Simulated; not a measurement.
# Photoemission of amorphous Al2O3

Wanted: XPS lines and valence band of amorphous Al2O3, from a random start taken through short hot and cool dynamics.

Method: DFT, r2SCAN, plane-wave PAW, default files, scalar-relativistic.

Report form: the programs' logs are mostly left out.

### Step 1. The structure

The cell holds 30 atoms: 12 Al and 18 O. Cell: a = 6.894 Å, b = 6.894 Å, c = 6.894 Å, α = 90.0°, β = 90.0°, γ = 90.0°. How the cell was made: glass; density 3.1 g/cm³; hottest run set to 3500 K; random start, relaxed, three short dynamics runs, relaxed.

### Step 2. Relaxing the atoms

Random starting positions are first pushed apart, with loose settings.

Contents of input.yaml:

```yaml
crystal:
  lattice:
    - [6.8943445962, 0.0, 0.0]
    - [0.0, 6.8943445962, 0.0]
    - [0.0, 0.0, 6.8943445962]
  atoms:
    - { symbol: Al, position: [0.8050029237, 0.8079407897, 0.515325561] }
    - { symbol: Al, position: [0.2858013801, 0.0539307024, 0.3833688808] }
    - { symbol: Al, position: [0.9991761151, 0.6523691116, 0.2345102017] }
    - { symbol: Al, position: [0.4349475522, 0.9741861933, 0.8976776081] }
    - { symbol: Al, position: [0.8442310376, 0.3924046643, 0.4930230187] }
    - { symbol: Al, position: [0.2355164573, 0.3197846543, 0.7998795261] }
    - { symbol: Al, position: [0.5070681389, 0.5063850014, 0.2361941284] }
    - { symbol: Al, position: [0.8449268015, 0.3678807389, 0.9510229812] }
[... 18 atom lines left out ...]
    - { symbol: O, position: [0.2389564748, 0.339873122, 0.3527106688] }
    - { symbol: O, position: [0.1818718397, 0.9509723177, 0.8798880102] }
    - { symbol: O, position: [0.2299717189, 0.1786380625, 0.0460204549] }
    - { symbol: O, position: [0.6771183529, 0.339568691, 0.2510387717] }
kpoints:
  mp_grid: { grid: [1, 1, 1] }
scf:
  occupations: { method: fermi_dirac, width: 0.1 }
  n_extra_bands: 21
hamiltonian:
  xc: r2scan
  pseudopotentials: { kind: paw }
output:
  forces: true
basis:
  ecutwfc: 320
relax:
  f_tol: 0.2
  max_steps: 25
```

Command:

```console
$ dft run input.yaml --threads 3 --pin off --max-ram 8192MiB --backend cpu --events-out ev --progress --plain --runs-dir out
```

Wall time 1.7 min (3 threads of Intel Xeon at 2.80GHz (Skylake/Cascade Lake), shared host); peak memory 0.72 GiB.

Relaxation path (22 of 24):

| step | energy less that of the first step (eV) | largest force component (eV/Å) |
| --- | --- | --- |
| 1 | 0.0000 | 7.5565 |
| 2 | -12.0525 | 5.6933 |
| 3 | -23.5546 | 5.1610 |
| 4 | -32.8201 | 3.8477 |
| 5 | -40.1892 | 3.3833 |
| 6 | -45.4039 | 2.5391 |
| 8 | -51.6588 | 1.5588 |
| 9 | -54.3067 | 1.2130 |
| 10 | -56.3625 | 0.9778 |
| 11 | -57.6306 | 0.9863 |
| 12 | -58.7296 | 0.9240 |
| 13 | -59.8430 | 0.7944 |
| 14 | -60.7397 | 0.8460 |
| 15 | -61.3647 | 0.7562 |
| 16 | -61.5060 | 1.0804 |
| 17 | -61.7255 | 0.5890 |
| 19 | -61.8361 | 0.2623 |
| 20 | -61.8489 | 0.4190 |
| 21 | -61.8811 | 0.2454 |
| 22 | -61.9312 | 0.3004 |
| 23 | -61.9309 | 0.5076 |
| 24 | -61.9594 | 0.1226 |

Relaxation step 23 was tried and not accepted.

The atoms that moved most (Å):

| atom | dx | dy | dz | length |
| --- | --- | --- | --- | --- |
| O16 | -0.906 | -0.835 | 1.493 | 1.936 |
| O25 | -1.312 | 1.209 | 0.176 | 1.793 |
| O22 | -0.208 | -0.220 | -1.635 | 1.663 |
| Al6 | 0.318 | 0.858 | 1.342 | 1.624 |
| O26 | 1.220 | -0.158 | -0.978 | 1.571 |
| O30 | 0.448 | -0.269 | -1.293 | 1.395 |
| Al5 | -0.265 | -1.254 | 0.533 | 1.388 |
| Al12 | -0.420 | -0.884 | -0.827 | 1.281 |

Numbers from this step:

```
free energy         : -16752.0490 eV
Fermi energy        : 7.830 eV
gap by band count   : 3.326 eV
symmetry operations : 1
```

The relaxation ends 2065 meV an atom lower, with a largest force component of 0.12 eV/Å.

### Step 3. Dynamics at 3500 K

A short run with the thermostat set to 3500 K, starting from rest and too brief to equilibrate, lets the random network rearrange; the cutoff and mesh are cut down, since only a plausible structure is wanted.

Contents of input.yaml:

```yaml
crystal:
  lattice:
    - [6.8943445962, 0.0, 0.0]
    - [0.0, 6.8943445962, 0.0]
    - [0.0, 0.0, 6.8943445962]
  atoms:
    - { symbol: Al, position: [0.7724108177, 0.7356961074, 0.5313540149] }
    - { symbol: Al, position: [0.1887976751, 0.1245141195, 0.2904575843] }
    - { symbol: Al, position: [1.0159232034, 0.7203519738, 0.239315695] }
    - { symbol: Al, position: [0.4309695247, 1.0519394589, 0.9059084156] }
    - { symbol: Al, position: [0.8058020264, 0.2105421005, 0.5703571313] }
    - { symbol: Al, position: [0.2817102016, 0.4443012885, 0.9945101882] }
    - { symbol: Al, position: [0.6340390051, 0.4494400749, 0.2381636251] }
    - { symbol: Al, position: [0.8820824176, 0.4385030555, 0.9020483612] }
[... 18 atom lines left out ...]
    - { symbol: O, position: [0.1995802744, 0.3688545086, 0.4044124922] }
    - { symbol: O, position: [0.302589448, 0.8488735422, 0.8333832442] }
    - { symbol: O, position: [0.2957947656, 0.2027194447, 0.0572834881] }
    - { symbol: O, position: [0.7420945556, 0.3005999805, 0.0634477407] }
kpoints:
  mp_grid: { grid: [1, 1, 1] }
scf:
  occupations: { method: fermi_dirac, width: 0.1 }
  n_extra_bands: 21
hamiltonian:
  xc: r2scan
  pseudopotentials: { kind: paw }
output:
  forces: true
basis:
  ecutwfc: 320
md:
  timestep: 1.5
  n_steps: 150
  ensemble: nvt_langevin
  temperature: 3500
  seed: 0
```

Run time: 8.9 min. Hardware: 3 threads; peak memory 0.76 GiB.

The trajectory, sampled:

| time (fs) | T (K) | potential (meV/atom) |
| --- | --- | --- |
| 0.0 | 0 | 0.0 |
| 15.0 | 737 | 43.8 |
| 30.0 | 1232 | 107.7 |
| 45.0 | 1354 | 177.2 |
| 60.0 | 1913 | 202.6 |
| 75.0 | 2040 | 249.2 |
| 90.0 | 2238 | 273.1 |
| 105.0 | 2457 | 284.2 |
| 120.0 | 1899 | 322.8 |
| 135.0 | 2876 | 285.9 |
| 150.0 | 3456 | 249.2 |
| 165.0 | 2301 | 329.3 |
| 180.0 | 2924 | 363.8 |
| 195.0 | 2946 | 363.3 |
| 210.0 | 2745 | 352.9 |
| 225.0 | 2612 | 376.5 |

Mean square displacement at the end: Al 0.29 Å², O 0.33 Å².

Positions (Å) and forces (eV/Å) at 225.0 fs:

```xyz
30
Lattice="6.894 0.000 0.000 0.000 6.894 0.000 0.000 0.000 6.894" Properties=species:S:1:pos:R:3:forces:R:3 pbc="T T T"
Al    6.291    5.496    3.161   -1.858   -2.656   -0.978
Al    1.449    1.728    1.525   -0.280   -1.564   -2.185
Al    7.702    5.594    0.923   -0.002    1.610    1.069
Al    3.246    7.441    5.682   -2.914    3.719    0.164
Al    5.683    1.698    3.851    4.832    1.028   -2.615
Al    2.557    3.394    6.149   -0.219   -0.054   -0.923
Al    4.669    3.854    1.294    0.161    1.479    0.097
Al    6.378    3.806    5.931    2.799   -5.377    1.558
Al    2.490    4.411    3.389    0.807   -1.347   -0.418
Al    5.741    0.937   -0.568    5.223    2.180    4.113
Al    4.291    5.523    5.658    2.694   -2.577   -2.626
Al    3.791    0.008    2.436    0.700   -2.408   -0.228
O     5.555    0.056    3.152   -1.819    3.986   -1.407
O     0.203    1.831    5.168   -3.156    1.836   -1.629
O     1.049    5.486    3.038    2.956   -0.777   -1.287
O    -0.047    2.468    2.245    7.063   -1.371   -0.047
O     6.150    5.070    1.385   -1.561   -1.602   -0.830
O     3.076    3.143    4.506   -0.181    2.527    2.465
O     3.586    4.717    0.005   -1.233   -5.810    1.744
O     5.751    4.786    4.720   -1.273    1.158    1.348
O     4.050    5.006    2.636   -0.937   -0.251   -1.503
O     4.730    1.132    5.030   -4.600   -0.546   -0.117
O     1.061    4.316   -0.266   -0.091   -0.328   -1.142
O     5.607    2.779    2.346   -7.788   -0.156    4.162
O     4.442    6.723    6.995    0.589    2.118   -1.486
O     7.317    7.308    0.401    0.416   -1.460    1.260
O     2.269    2.941    2.357    1.221    1.208   -2.432
O     3.066    6.059    4.501    0.106    1.848    2.585
O     2.536    1.752   -0.226   -0.906    0.171    1.987
O     5.461    2.600    0.068   -0.751    3.416   -0.700
```

From the last frames. Table of pair distribution g(r) by r; read off at these points:

| r (Å) | O–O | O–Al | Al–Al |
| --- | --- | --- | --- |
| 0.03 | 0 | 0 | 0 |
| 0.21 | 0 | 0 | 0 |
| 0.33 | 0 | 0 | 0 |
| 0.51 | 0 | 0 | 0 |
| 0.69 | 0 | 0 | 0 |
| 0.87 | 0 | 0 | 0 |
| 1.00 | 0 | 0 | 0 |
| 1.18 | 0 | 0 | 0 |
| 1.36 | 0.362 | 0 | 0 |
| 1.54 | 0.141 | 0.211 | 0 |
| 1.66 | 0 | 4.73 | 0 |
| 1.84 | 0 | 5.91 | 0 |
| 2.02 | 0 | 0.919 | 0 |
| 2.14 | 0.145 | 0.545 | 0 |
| 2.32 | 1.36 | 0.464 | 0.139 |
| 2.50 | 1.06 | 0.120 | 0.239 |
| 2.62 | 3.05 | 0.182 | 1.96 |
| 2.68 | 1.94 | 0.312 | 0.833 |
| 2.74 | 2.70 | 0.266 | 0.697 |
| 2.81 | 2.33 | 0.223 | 1.34 |
| 2.99 | 1.35 | 0.842 | 2.95 |
| 3.11 | 1.83 | 0.855 | 1.01 |
| 3.17 | 0.931 | 1.02 | 1.65 |
| 3.29 | 0.987 | 0.926 | 1.94 |
| 3.47 | 0.471 | 1.08 | 0.499 |
| 3.65 | 0.501 | 0.939 | 0.676 |
| 3.83 | 0.705 | 1.43 | 1.02 |
| 3.95 | 1.11 | 1.78 | 0.817 |
| 4.13 | 0.684 | 1.03 | 1.23 |
| 4.31 | 0.699 | 1.14 | 0.403 |
| 4.49 | 0.694 | 1.28 | 0.743 |
| 4.61 | 0.987 | 1.15 | 1.13 |
| 4.74 | 1.71 | 1.14 | 0.636 |
| 4.80 | 1.52 | 0.783 | 1.31 |

Beyond half the shortest lattice vector, 3.4 Å, g(r) counts periodic images.

Numbers from this step:

```
free energy       : -16740.7540 eV
Fermi energy      : 7.573 eV
gap by band count : 2.769 eV
```

### Step 4. Dynamics at 1925 K

A short run with the thermostat set to 1925 K, starting from rest and too brief to equilibrate, lets it settle further; the cutoff and mesh are cut down, since only a plausible structure is wanted.

Contents of input.yaml:

```yaml
crystal:
  lattice:
    - [6.8943445962, 0.0, 0.0]
    - [0.0, 6.8943445962, 0.0]
    - [0.0, 0.0, 6.8943445962]
  atoms:
    - { symbol: Al, position: [0.9125110161, 0.7972102239, 0.4585029642] }
    - { symbol: Al, position: [0.2101690754, 0.2505746418, 0.2212616562] }
    - { symbol: Al, position: [1.1172030376, 0.8113448311, 0.1338528559] }
    - { symbol: Al, position: [0.4708455383, 1.0793241091, 0.8240817609] }
    - { symbol: Al, position: [0.8243401089, 0.2463034621, 0.5585224007] }
    - { symbol: Al, position: [0.3708758273, 0.4922566829, 0.891952299] }
    - { symbol: Al, position: [0.6772470058, 0.5590424271, 0.1876784707] }
    - { symbol: Al, position: [0.9250354858, 0.5520687146, 0.8602433779] }
[... 18 atom lines left out ...]
    - { symbol: O, position: [0.3290978763, 0.4265384862, 0.3418340698] }
    - { symbol: O, position: [0.4446789779, 0.8788548476, 0.6529127096] }
    - { symbol: O, position: [0.3678219173, 0.2541729215, -0.0328447139] }
    - { symbol: O, position: [0.792093939, 0.3771843257, 0.009838213] }
kpoints:
  mp_grid: { grid: [1, 1, 1] }
scf:
  occupations: { method: fermi_dirac, width: 0.1 }
  n_extra_bands: 21
hamiltonian:
  xc: r2scan
  pseudopotentials: { kind: paw }
output:
  forces: true
basis:
  ecutwfc: 320
md:
  timestep: 1.5
  n_steps: 120
  ensemble: nvt_langevin
  temperature: 1925
  seed: 0
```

It took 8.2 min on 3 threads; peak memory 0.77 GiB.

The trajectory, sampled:

| time (fs) | T (K) | potential (meV/atom) |
| --- | --- | --- |
| 0.0 | 0 | 0.0 |
| 12.0 | 1752 | -197.4 |
| 24.0 | 1421 | -175.3 |
| 36.0 | 1618 | -178.1 |
| 48.0 | 1593 | -130.8 |
| 60.0 | 1704 | -151.8 |
| 72.0 | 1797 | -157.8 |
| 84.0 | 2435 | -208.2 |
| 96.0 | 1825 | -132.4 |
| 108.0 | 1813 | -127.9 |
| 120.0 | 1641 | -138.8 |
| 132.0 | 1921 | -179.0 |
| 144.0 | 1607 | -137.3 |
| 156.0 | 1804 | -164.4 |
| 168.0 | 1844 | -221.9 |
| 180.0 | 1811 | -192.9 |

Mean square displacement at the end: Al 0.32 Å², O 0.48 Å².

Positions (Å) and forces (eV/Å) at 180.0 fs:

```xyz
30
Lattice="6.894 0.000 0.000 0.000 6.894 0.000 0.000 0.000 6.894" Properties=species:S:1:pos:R:3:forces:R:3 pbc="T T T"
Al    6.040    5.424    2.633    1.455   -1.394    1.116
Al    2.072    1.963    1.141    0.414   -2.318   -0.962
Al    7.791    5.506    0.644   -0.309    0.378   -0.017
Al    4.271    8.342    5.415   -4.204    0.055    0.228
Al    6.467    1.697    2.981   -4.143   -0.008    2.205
Al    2.634    3.846    5.830    1.975   -1.257   -0.990
Al    4.985    4.008    0.842    2.398   -4.182    2.804
Al    6.518    3.508    5.193    1.109   -0.095    1.339
Al    2.585    4.257    2.818   -0.579    0.726    1.359
Al    6.705    1.066   -0.814    0.537   -0.178    4.963
Al    4.429    5.716    5.356   -0.905   -0.927   -2.147
Al    3.722   -0.059    2.542    0.581    1.171    2.162
O     5.597    0.171    2.677   -1.011    2.043    0.782
O     0.508    1.731    4.756   -0.059    2.016   -3.317
O     1.186    5.276    2.374    0.556   -0.687   -0.059
O     0.803    2.304    2.187    2.095    1.904   -1.746
O     6.122    5.273    0.900   -0.164   -0.106   -0.156
O     2.991    4.750    4.431    0.186   -0.760    0.794
O     3.913    4.596   -0.190   -2.225    2.930   -3.691
O     6.068    4.996    4.334   -1.138    0.886    1.576
O     3.984    5.076    2.226    1.617    2.674   -0.434
O     5.088    2.706    4.711   -1.258   -0.984   -2.925
O     1.125    4.291   -0.622   -2.086    0.898    0.479
O     5.272    2.887    2.165    1.705   -0.341    0.824
O     5.207    7.054    6.227   -0.324    0.688   -1.331
O     7.833    7.232    0.449    0.608    1.529   -1.662
O     3.098    2.719    2.351   -0.198   -1.374   -0.950
O     3.246    7.256    4.376    3.057   -0.995   -0.679
O     2.940    2.241   -0.454   -0.150   -0.931    0.429
O     6.036    2.821   -0.122    0.458   -1.360    0.007
```

The pair distribution g(r) has structure finer than the step of the table below, so its rows give means over 0.2 Å, whole bins alone (the curve runs from 0.0302 to 4.80 Å). Peaks (Å: height): O–O 2.20: 0.550, 2.50: 2.50, 2.81: 2.25, 3.05: 2.08, 3.53: 1.04, 3.83: 1.20, 4.61: 1.22; O–Al 1.72: 8.12, 2.02: 2.33, 4.01: 2.02; Al–Al 2.62: 2.51, 2.99: 3.03, 3.23: 2.74, 3.47: 1.31, 3.59: 1.40, 4.49: 1.41, 4.61: 1.44.

From the last frames. The pair distribution g(r) by r; means over each step:

| r (Å) | O–O | O–Al | Al–Al |
| --- | --- | --- | --- |
| 1.4 | 0 | 0 | 0 |
| 1.6 | 0 | 2.29 | 0 |
| 1.8 | 0 | 5.15 | 0 |
| 2.0 | 0 | 1.59 | 0 |
| 2.2 | 0.235 | 0.455 | 0 |
| 2.4 | 1.46 | 0.0512 | 0.0340 |
| 2.6 | 2.06 | 0.204 | 1.50 |
| 2.8 | 1.86 | 0.316 | 1.09 |
| 3.0 | 1.83 | 0.349 | 2.38 |
| 3.2 | 1.14 | 0.943 | 2.27 |
| 3.4 | 0.586 | 1.09 | 0.873 |
| 3.6 | 0.851 | 1.16 | 0.882 |
| 3.8 | 0.716 | 1.69 | 0.607 |
| 4.0 | 0.844 | 1.68 | 0.621 |
| 4.2 | 0.585 | 1.14 | 0.720 |
| 4.4 | 0.651 | 0.825 | 0.777 |
| 4.6 | 1.00 | 0.895 | 1.11 |

Beyond half the shortest lattice vector, 3.4 Å, g(r) counts periodic images.

This step gave:

```
free energy             : -16746.5420 eV
energy at zero smearing : -16746.4022 eV
smearing term TS        : 0.2796 eV
Fermi energy            : 6.524 eV
```

### Step 5. Dynamics at 300 K

A short run with the thermostat set to 300 K, starting from rest and too brief to equilibrate, lets it settle further; the cutoff and mesh are cut down, since only a plausible structure is wanted.

Contents of input.yaml:

```yaml
crystal:
  lattice:
    - [6.8943445962, 0.0, 0.0]
    - [0.0, 6.8943445962, 0.0]
    - [0.0, 0.0, 6.8943445962]
  atoms:
    - { symbol: Al, position: [0.8760910036, 0.7866980869, 0.3819302903] }
    - { symbol: Al, position: [0.3005769151, 0.284787707, 0.1655110039] }
    - { symbol: Al, position: [1.1300291486, 0.7985944275, 0.0934732201] }
    - { symbol: Al, position: [0.6194769191, 1.2100448508, 0.7854019153] }
    - { symbol: Al, position: [0.9380786135, 0.2461640847, 0.4324423915] }
    - { symbol: Al, position: [0.3821003107, 0.5578691989, 0.8456417999] }
    - { symbol: Al, position: [0.7230946015, 0.5813295717, 0.1221344379] }
    - { symbol: Al, position: [0.9454834509, 0.5088633082, 0.7531882789] }
[... 18 atom lines left out ...]
    - { symbol: O, position: [0.4493595193, 0.394412923, 0.3410390221] }
    - { symbol: O, position: [0.470785783, 1.0524653172, 0.6347261623] }
    - { symbol: O, position: [0.4264904383, 0.3250447168, -0.0659216241] }
    - { symbol: O, position: [0.87550682, 0.4092220835, -0.0176664241] }
kpoints:
  mp_grid: { grid: [1, 1, 1] }
scf:
  occupations: { method: fermi_dirac, width: 0.1 }
  n_extra_bands: 21
hamiltonian:
  xc: r2scan
  pseudopotentials: { kind: paw }
output:
  forces: true
basis:
  ecutwfc: 320
md:
  timestep: 1.5
  n_steps: 80
  ensemble: nvt_langevin
  temperature: 300
  seed: 0
```

Run time: 5.4 min. Hardware: 3 threads; peak memory 0.73 GiB.

Rows from the run:

| time (fs) | T (K) | potential (meV/atom) |
| --- | --- | --- |
| 0.0 | 0 | 0.0 |
| 7.5 | 591 | -74.0 |
| 16.5 | 977 | -127.7 |
| 24.0 | 835 | -118.3 |
| 31.5 | 738 | -110.5 |
| 40.5 | 826 | -137.4 |
| 48.0 | 830 | -151.2 |
| 55.5 | 841 | -174.3 |
| 64.5 | 813 | -187.5 |
| 72.0 | 796 | -191.4 |
| 79.5 | 722 | -184.3 |
| 88.5 | 746 | -198.1 |
| 96.0 | 822 | -217.9 |
| 103.5 | 675 | -204.5 |
| 112.5 | 549 | -196.4 |
| 120.0 | 570 | -203.0 |

Mean square displacement at the end: Al 0.12 Å², O 0.25 Å².

Positions (Å) and forces (eV/Å) at 120.0 fs:

```xyz
30
Lattice="6.894 0.000 0.000 0.000 6.894 0.000 0.000 0.000 6.894" Properties=species:S:1:pos:R:3:forces:R:3 pbc="T T T"
Al    6.414    5.403    2.884   -1.221    0.595   -1.548
Al    2.154    1.660    0.803   -0.078   -1.138    0.830
Al    7.730    5.516    0.485    1.147    0.651    0.254
Al    4.124    8.303    5.298   -0.396    2.105    0.530
Al    6.594    2.005    3.069   -1.804   -0.336   -1.047
Al    2.448    3.827    5.549    0.418   -1.869    2.766
Al    5.216    4.190    0.873    0.937   -0.632    0.606
Al    6.311    3.521    5.116   -0.897   -0.428    1.135
Al    2.881    4.302    2.535    0.564    0.467    0.723
Al    6.746    1.199   -0.699   -1.277   -0.095    0.226
Al    4.318    5.698    5.354    0.741    0.755   -1.842
Al    4.026    0.479    2.781    0.754   -0.644   -0.840
O     5.787    0.395    3.032    0.724   -0.810   -0.153
O     0.481    2.162    4.672    0.914   -0.150    0.363
O     1.315    4.959    2.180   -0.215    0.567   -0.183
O     0.838    1.872    1.780   -0.602   -0.350   -0.480
O     6.175    5.726    1.047   -1.195   -1.347   -0.169
O     3.190    4.412    4.206   -0.300    0.179    0.366
O     3.891    4.530   -0.253   -1.408    0.810   -1.090
O     5.919    5.145    4.611   -0.082    0.281   -0.111
O     3.931    5.645    2.172    0.089    0.169   -0.839
O     5.029    2.504    4.231   -1.207   -1.278    1.762
O     0.933    4.246   -0.672    0.454    0.350   -0.785
O     5.918    3.616    2.409    0.243    1.299   -0.434
O     5.092    7.153    6.215    0.622    0.888   -1.007
O     8.165    7.053   -0.324   -0.119    0.494    1.730
O     3.396    2.093    2.009    0.188   -0.738   -0.259
O     3.326    7.040    4.365    0.859   -0.164    0.719
O     2.701    2.203   -0.699    1.970    0.472   -1.714
O     5.804    2.782   -0.230    0.177   -0.103    0.489
```

The pair distribution g(r) has structure finer than the step of the table below, so its rows give means over 0.2 Å, whole bins alone (the curve runs from 0.0302 to 4.80 Å). Peaks (Å: height): O–O 2.62: 3.68, 3.17: 1.36, 3.35: 1.52, 4.31: 0.896, 4.68: 1.27; O–Al 1.78: 8.85, 4.01: 1.85; Al–Al 2.62: 2.07, 2.93: 3.24, 3.05: 3.64, 3.23: 1.59, 3.89: 1.39, 4.43: 1.68.

From the last frames. Pair distribution g(r) against r; means over each step:

| r (Å) | O–O | O–Al | Al–Al |
| --- | --- | --- | --- |
| 1.4 | 0 | 0 | 0 |
| 1.6 | 0 | 1.26 | 0 |
| 1.8 | 0 | 6.15 | 0 |
| 2.0 | 0 | 1.83 | 0 |
| 2.2 | 0.0234 | 0.160 | 0 |
| 2.4 | 0.869 | 0.120 | 0 |
| 2.6 | 2.79 | 0.290 | 1.35 |
| 2.8 | 2.23 | 0.301 | 1.49 |
| 3.0 | 1.33 | 0.473 | 2.66 |
| 3.2 | 1.05 | 0.693 | 1.42 |
| 3.4 | 1.12 | 1.20 | 1.15 |
| 3.6 | 0.719 | 1.08 | 0.487 |
| 3.8 | 0.502 | 1.40 | 0.787 |
| 4.0 | 0.736 | 1.58 | 0.795 |
| 4.2 | 0.663 | 1.42 | 0.661 |
| 4.4 | 0.563 | 0.979 | 1.37 |
| 4.6 | 0.900 | 0.980 | 1.12 |

Beyond half the shortest lattice vector, 3.4 Å, g(r) counts periodic images.

This step gave:

```yaml
free_energy: -16752.6324 eV
fermi_energy: 6.791 eV
gap_by_band_count: 2.205 eV
```

(Part 1 of 3 ends here.)

[Logs are printed without paths, hosts, clocks, repeated set-up lines and the standing remarks that a program may print on its own settings, such as how far it seeks lower states.]

[Hosts, paths, dates, database ids (printed as entryN), source tags and the programs' standing remarks are cut or masked in the printed files.]

[Maps of the electrostatic potential energy from the program leave out the sawtooth potential of an applied field or a dipole correction, so their vacuum need not be flat; work functions include it.]
